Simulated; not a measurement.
# Quasiparticle gap of Te (P3_121), part 2 of 3

Aim: the quasiparticle gap of Te (P3_121), starting from PBE.

PBE, then G0W0 on it, plane waves, PAW. Known limits of the many-body steps: finite bands, screening cutoff and k mesh; no spin-orbit coupling in G0W0; band order with spin-orbit coupling not checked; large ε∞ on the G0W0 mesh.

So far. Step 2 (The PBE band structure): Over mesh and path the gap is 0.165 eV, from k = (0.333, 0.333, 0.450) to k = (0.333, 0.333, 0.500). The least direct gap found is 0.183 eV, at k = (0.333, 0.333, 0.500).

### Step 3. One-shot GW

G0W0 replaces the xc potential by a self-energy built once from the orbitals of the start. Levels are corrected in the window of bands that the input names, at points of the mesh.

This step: G0W0 on PBE, plane waves, PAW; PAW set soft_1.

Input file input.yaml:

```yaml
crystal:
  lattice:
    - [4.4572, 0.0, 0.0]
    - [-2.2286, 3.8600484297, 0.0]
    - [0.0, 0.0, 5.929]
  atoms:
    - { symbol: Te, position: [0.2633, 0.0, 0.3333333333] }
    - { symbol: Te, position: [0.0, 0.2633, 0.6666666667] }
    - { symbol: Te, position: [0.7367, 0.7367, 0.0] }
kpoints:
  mp_grid: { grid: [6, 6, 4] }
hamiltonian:
  xc: pbe
  pseudopotentials: { kind: paw, paw: { folder: soft_1 } }
scf:
  occupations: { method: fixed }
gw:
  n_empty_bands: 655
  ecut_chi: 200.0
  qp_bands: [v2, c2]
  qp_kpoints: band_edges
  screening: { model: contour_deformation }
```

Started as:

```bash
$ dft run input.yaml --threads 3 --pin off --max-ram 92160MiB --backend cuda --events-out ev --progress --plain --runs-dir out --devices 1 --max-vram 13GiB
```

Numbers of over 12 decimals in the logs are rounded to 6 here.

The program printed:

```text
GPUs: using 1 of 1 available (devices: 1).
[...]
GPU FFT provider: cuFFT
GPU libraries: cuBLAS 13.8.2, cuFFT 12.4.0, cuSOLVER 12.3.4
Crystal: 3 atoms, lattice volume = 102.008 Å³
Basis set: ecut = 420 eV, 2017 PW (Γ)
Bands: 29, of which v1, the nominal top of the filled ones, is band 24 counted from 1 (23 counted from 0)
Symmetry: 6 space group operations
[...]
k-points: 24 of 144 (time reversal used)
[...]
GPU buffer pool allocated for 36000 grid points (all kernels)
[...]
SCF iter   1: F=—  HF=-20940.145285 eV  |F-HF|=—  |Δ(HF+E_count)|=         —  Δρ=1.60e-2  dr2=1.90e-1  ethr=3.10e-3  ⟨swp⟩=4.8  Hψ=2682  notcnv=0  defer=66
[...]
SCF iter   7: F=-20940.129062 eV  HF=-20940.129062 eV  |F-HF|=6.63e-8  |Δ(HF+E_count)|=   1.80e-6  Δρ=5.16e-6  dr2=3.12e-8  ethr=2.08e-10  ⟨swp⟩=13.7  Hψ=3722  notcnv=0
SCF 1 converged in 7 iterations: F = -20940.129062 eV  dr2 = 3.12e-8
[...]
NSCF: frozen V_eff on 24 k-points, pencils in batches of 32, up to order 116
the band table was solved once the SCF had ended and its energy, with any forces and stress, was formed, with the checks that follow a solve (3596 applications of the Hamiltonian). They found nothing against the state; the energy, forces and stress were not computed again (output.eigenvalues in the input reference)
[...]
NSCF: frozen V_eff on 24 k-points
G₀W₀ screening: q 1/24
[... further progress lines ...]
SCF converged after 7 iterations
Free energy (F): -20940.129062 eV
[...]
Internal energy: -20940.129062 eV  (E = F + TS)
E sigma→0 (E₀):  -20940.129062 eV
Fermi energy:    8.708514 eV
[...]
--- Band table (eV; the first three rows and the last of 24) ---
  k-point 0: bands = [... 20 lower, 5.9211, 7.0688, 7.0688, 7.9717, 9.7612, 9.7612, 10.3873, 13.6996, ... 1 higher]
  k-point 1: bands = [... 20 lower, 6.2088, 7.2364, 7.2505, 7.9091, 9.4597, 9.4819, 9.8883, 13.1591, ... 1 higher]
  k-point 2: bands = [... 20 lower, 6.0575, 7.3822, 7.6657, 7.6657, 9.2640, 9.3229, 9.3229, 12.7729, ... 1 higher]
  k-point 23: bands = [... 20 lower, 3.7409, 7.6745, 8.7085, 8.7085, 8.8916, 10.1695, 10.1695, 14.6185, ... 1 higher]
--- G₀W₀: contour deformation, 9 samples at zero and on the imaginary axis and 1 off it, 144 q-points, 655 empty bands' worth ---
  eigenvalues of the whole cell's RPA ε∞ on this k-mesh (on a slab, of 1 + 4πα/V) = 48.5060, 333.6869, 333.6869; static W/v taken at q = 0 is 0.003527
  bands read: the sum over 679 bands ends inside a degenerate multiplet in 1 slot, whose members it reads at an even weight; the widest, k=23: bands 679 to 680 (counted from 1) at 1/2 each
  gw.qp_kpoints: band_edges: 12 of 24 stored k-points solved, in 1 pass; an edge of the gap read off the rows below is read off those points alone
    valence top: of the k-points left out ik 8 came nearest to being solved in a further pass, in band 24 (counted from 1, as in the quasiparticle table): it holds the edge there only if its correction is more favourable than any solved in that band by at least 0.550 eV; those differ by 0.007 eV
    conduction bottom: of the k-points left out ik 1 came nearest to being solved in a further pass, in band 25 (counted from 1, as in the quasiparticle table): it holds the edge there only if its correction is more favourable than any solved in that band by at least 0.530 eV; those differ by 0.048 eV
  `?` marks the rows in doubt; gw_qp.tsv's column doubts and the gw_qp event give each row's grounds
    ik  band        ε_KS         Σx   Σc(E_QP)       V_xc       Z   E_QP_lin       E_QP  E_QP is
     0    23      7.0688   -15.1519     1.4900   -13.1495  0.6785     6.6187     6.5565  root ?
     0    24      7.9717   -15.2277     1.1626   -13.5478  0.7002     7.4967     7.4544  root ?
     0    25      9.7612   -10.8339    -3.6109   -14.2632  0.7039     9.5825     9.5796  root
     0    26      9.7612   -10.8339    -3.6109   -14.2632  0.7039     9.5825     9.5796  root
     2    23      7.6657   -15.2163     1.1228   -13.5766  0.6980     7.1918     7.1488  root ?
     2    24      7.6657   -15.2163     1.1228   -13.5766  0.6980     7.1918     7.1488  root ?
     2    25      9.2640   -10.4052    -3.2499   -13.4430  0.7149     9.0554     9.0519  root
     2    26      9.3229    -9.8483    -3.5009   -13.1509  0.7243     9.1277     9.1246  root
     3    23      7.7997   -15.3756     0.9759   -13.8840  0.7019     7.3332     7.2839  root ?
     3    24      7.9455   -15.0381     0.8472   -13.6765  0.7048     7.4876     7.4310  root ?
     3    25      9.5975   -10.7332    -3.4365   -13.9732  0.7147     9.4041     9.4010  root
     3    26      9.6980   -10.7581    -3.5087   -14.0764  0.7105     9.5107     9.5077  root
     4    23      7.7315   -15.0568     0.9474   -13.5948  0.7013     7.2716     7.2169  root ?
     4    24      7.8554   -15.4211     0.7839   -14.1245  0.7047     7.4077     7.3426  root ?
     4    25      9.4487   -10.6894    -3.2344   -13.6979  0.7161     9.2266     9.2228  root
     4    26      9.6139   -10.3890    -3.5308   -13.7293  0.7165     9.4264     9.4234  root
     7    23      7.6829   -15.0904     0.8418   -13.7342  0.7036     7.2243     7.1685  root ?
     7    24      7.8947   -15.3556     0.9366   -13.9033  0.7036     7.4289     7.3790  root ?
     7    25      9.6543   -10.4009    -3.4665   -13.6670  0.7158     9.4573     9.4540  root
     7    26      9.8272   -10.1736    -3.6081   -13.5947  0.7141     9.6431     9.6402  root
    11    23      7.6035   -14.7859     0.8731   -13.3986  0.7020     7.1451     7.0892  root ?
    11    24      7.8743   -15.3608     0.8925   -13.9528  0.7040     7.4104     7.3589  root ?
    11    25      9.6529   -10.2923    -3.4562   -13.5403  0.7184     9.4481     9.4447  root
    11    26      9.7553   -10.1154    -3.5326   -13.4571  0.7157     9.5674     9.5643  root
    13    23      6.6698   -14.9505     1.6371   -12.8044  0.6696     6.2411     6.1607  root ?
    13    24      8.4983   -14.9192     0.2911   -14.1145  0.7177     8.0488     7.9847  root ?
    13    25      9.5030   -10.5944    -3.2723   -13.6703  0.7175     9.3096     9.3065  root
    13    26     10.6658   -10.5740    -3.9763   -14.3542  0.6811    10.4734    10.4697  root
    15    23      7.4366   -15.1937     1.0566   -13.6247  0.6943     6.9879     6.9241  root ?
    15    24      8.2486   -15.4020     0.5752   -14.3127  0.7120     7.7947     7.7345  root ?
    15    25      9.5779   -10.7671    -3.3518   -13.9144  0.7134     9.3767     9.3734  root
    15    26     10.2757   -10.2850    -3.7849   -13.8876  0.7021    10.0964    10.0934  root
    16    23      7.0779   -15.0448     1.1812   -13.5081  0.6867     6.6704     6.7224  root ?
    16    24      7.9431   -15.3174     0.8601   -13.9406  0.7053     7.4724     7.4264  root ?
    16    25      9.5625   -10.5704    -3.4160   -13.7863  0.7148     9.3656     9.3624  root
    16    26     10.8451   -10.6886    -4.0280   -14.5077  0.6777    10.6402    10.6362  root
    19    23      7.4938   -14.8863     0.7005   -13.6769  0.7005     7.0727     6.9849  root ?
    19    24      8.3057   -14.9156     0.3081   -14.0969  0.7138     7.8754     7.7951  root ?
    19    25      9.7046   -11.2507    -3.2278   -14.2487  0.7118     9.4788     9.4748  root
    19    26     10.3752   -10.6368    -3.6506   -14.0976  0.6989    10.1888    10.1854  root
    20    23      6.8355   -15.0939     1.3626   -13.2229  0.6762     6.4151     6.3271  root ?
    20    24      8.1840   -15.1865     0.5982   -14.0738  0.7114     7.7275     7.6695  root ?
    20    25      9.6791   -10.6152    -3.4215   -13.8414  0.7147     9.4869     9.4837  root
    20    26     10.9714   -10.5066    -4.1217   -14.4255  0.6775    10.7721    10.7685  root
    23    23      8.7085   -15.3209     0.2680   -14.5395  0.7167     8.2605     8.1950  root ?
    23    24      8.7085   -15.3209     0.2680   -14.5395  0.7167     8.2605     8.1950  root ?
    23    25      8.8916   -10.9434    -3.1533   -13.9051  0.7222     8.7028     8.7000  root
    23    26     10.1695   -10.4425    -3.6123   -13.8823  0.7057     9.9997     9.9970  root
```

Run time: 3.6 min. Hardware: 1 × NVIDIA H100 80GB HBM3 (shared by 6 runs) with 3 threads of AMD EPYC 7R13 (Zen 3), shared host; peak memory 3.5 GiB.

This step gave:

- bands summed: 679
- RPA ε∞ on this mesh (eigenvalues): 48.51, 333.7, 333.7
- plane waves in the screening matrix: 673
- q-points in the mesh: 144
- G0W0 gap over the corrected points: 0.5050 eV
- k of the valence top: 0.3333, 0.3333, -0.5
- k of the conduction bottom: 0.3333, 0.3333, -0.5
- starting gap on the mesh: 0.1831 eV
- Z at the valence top: 0.7167
- Z at the conduction bottom: 0.7222
- least direct G0W0 gap over the corrected points: 0.5050 eV

Over 12 of 24 irreducible mesh points the G0W0 gap is 0.505 eV, direct, at k = (0.333, 0.333, -0.500). The PBE gap of this run on the mesh is 0.183 eV. The two states that bound the G0W0 gap lie that far apart at the start, so the correction of the gap is 0.505 − 0.183 = +0.322 eV. The start of this run differs from the step before in occupations. The program marks 24 of the 48 corrected levels as in doubt (Σc rises), among them the valence top.

Labels follow the order of the start: v1 is the top filled band, c1 the lowest empty one; levels that stay degenerate share a row, the window can cut a multiplet, doubted levels are not marked in this list, bands outside the window were not corrected, and the list may be a part of the corrected levels. The levels before and after the correction (eV, zero at the valence-band top of each column):

```
           conduction bottom  valence top
Kohn-Sham               0.18         0.00
     G0W0               0.50         0.00
```

```csv
,level,occupation,energy (eV)
Kohn-Sham,(0.333 0.333 -0.5) v2-v1,2,0.000
Kohn-Sham,(0.333 0.333 -0.5) c1,0,0.183
Kohn-Sham,(0.333 0.333 -0.5) c2,0,1.461
G0W0,(0.333 0.333 -0.5) v2-v1,2,0.000
G0W0,(0.333 0.333 -0.5) c1,0,0.505
G0W0,(0.333 0.333 -0.5) c2,0,1.802
```

The parts of the quasiparticle energy for the two states that bound the G0W0 gap, in eV on the run's own scale (QP = start + Σx + Σc − Vxc, with Σc at the quasiparticle energy):

| edge | k | band | start | Σx | Σc | Vxc | Z | QP |
| --- | --- | --- | --- | --- | --- | --- | --- | --- |
| valence top | (0.333, 0.333, -0.500) | 23 | 8.709 | −15.321 | 0.268 | −14.540 | 0.717 | 8.195 |
| conduction bottom | (0.333, 0.333, -0.500) | 25 | 8.892 | −10.943 | −3.153 | −13.905 | 0.722 | 8.700 |

[end of part 2 of 3]

[Paths, hosts, dates, memory and timing lines, banners, echoed tables and standing remarks are left out of the program output.]

[Logs are printed without paths, hosts, clocks, repeated set-up lines and the standing remarks that a program may print on its own settings, such as how far it seeks lower states.]

[Runs of the session that timed out or met a known fault of the program may be left out.]

[Cells called generated may have been cut or substituted from an entry of the Crystallography Open Database or the Materials Project.]

[Hosts, paths, dates, database ids (printed as entryN), source tags and the programs' standing remarks are cut or masked in the printed files.]

[Where an RPA ε∞ is given, it is that of the G0W0 mesh and is not shown converged in it. Names of k-points follow the symmetry that the program found, which can be lower than the space group named. Band edges on a path are those of the sampled points; other points can move an edge, and change direct to indirect where valleys lie close.]

[Hybrid gaps are those of their k-mesh and are not shown converged in it.]
